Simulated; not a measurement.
# 1T-NiS2 6 layers, AA: dipole of the cell against applied field, fitted and tested on a withheld row

System: 1T-NiS2 6 layers, AA, 12 S and 6 Ni in the cell. Cell as run: a = 3.360, b = 3.360, c = 42.597 Å, angles 90.0, 90.0, 120.0°, 18 atoms. From the study “6-layer 1T-NiS2 (AA) in a perpendicular field”.

Method: plane-wave DFT, PBE-D3(BJ), built-in PAW; response to a field along the normal, atoms held. The program's warnings: xc potential rough in thin density. There is no gap over 0.03 eV, with or without the field. The main runs have no spin polarisation; a magnetic state could lie lower and would change these results.

Computed values, one withheld:

| applied field (V/Å) | dipole of the cell (e·Å) |
| --- | --- |
| -0.1 | -0.1441 |
| 0 | 0.0000 |
| 0.1 | 0.1441 |
| 0.2 | ? |
| 0.3 | 0.4325 |

Fit the rows given and predict the dipole of the cell at applied field = 0.2 V/Å.

**Law.** In a weak field the induced dipole is proportional to the field, so the points should lie on a straight line whose intercept is the permanent dipole. In symbols, p = c0 + c1 F, with dipole of the cell in e·Å.

**Fit.** Least squares on 4 rows: the means are 0.075 for F and 0.108125 for the value; the sums about the means are Sxx = 0.0875 and Sxy = 0.126132. So c1 = Sxy/Sxx = 1.44151 and c0 = 0.108125 − c1 × 0.075 = 1.1429e-5.

| applied field (V/Å) | computed | fit | computed − fit |
| --- | --- | --- | --- |
| -0.1 | -0.1441 | -0.14414 | 0.00004 |
| 0 | 0.0000 | 0.00001 | -0.00001 |
| 0.1 | 0.1441 | 0.14416 | -0.00006 |
| 0.3 | 0.4325 | 0.43246 | 0.00004 |

The slope, 1.44 e Å²/V, is the response of the cell; times 14.40 eV Å it is a polarisability volume α of 20.8 Å³. Over the cell's area of 9.779 Å², 4πα/A = 26.7 Å, which in a slab model is d (1 − 1/ε).

**Prediction.** At applied field = 0.2 V/Å the law predicts 0.28831 e·Å. The computed value is 0.2883 e·Å, within one unit of its last digit of the prediction. The row lies between fitted rows, so this is an interpolation. The miss is of the size of the rounding of the printed values.

Measured cost of this study's runs, whether or not they are used above (PBE-D3(BJ), NiS2, 18 atoms, k-mesh 18×18×1, cutoff 420 eV), all on 4 threads of Arm Neoverse N1, shared host:

| run | runs | wall time |
| --- | --- | --- |
| SCF, bands and DOS | 1 | 3.9 min |
| SCF and bands | 4 | 3.9 min each |

[Hosts, paths, dates, database ids (printed as entryN), source tags and the programs' standing remarks are cut or masked in the printed files.]

[Maps of the electrostatic potential energy from the program leave out the sawtooth potential of an applied field or a dipole correction, so their vacuum need not be flat; planar profiles and work functions include it.]
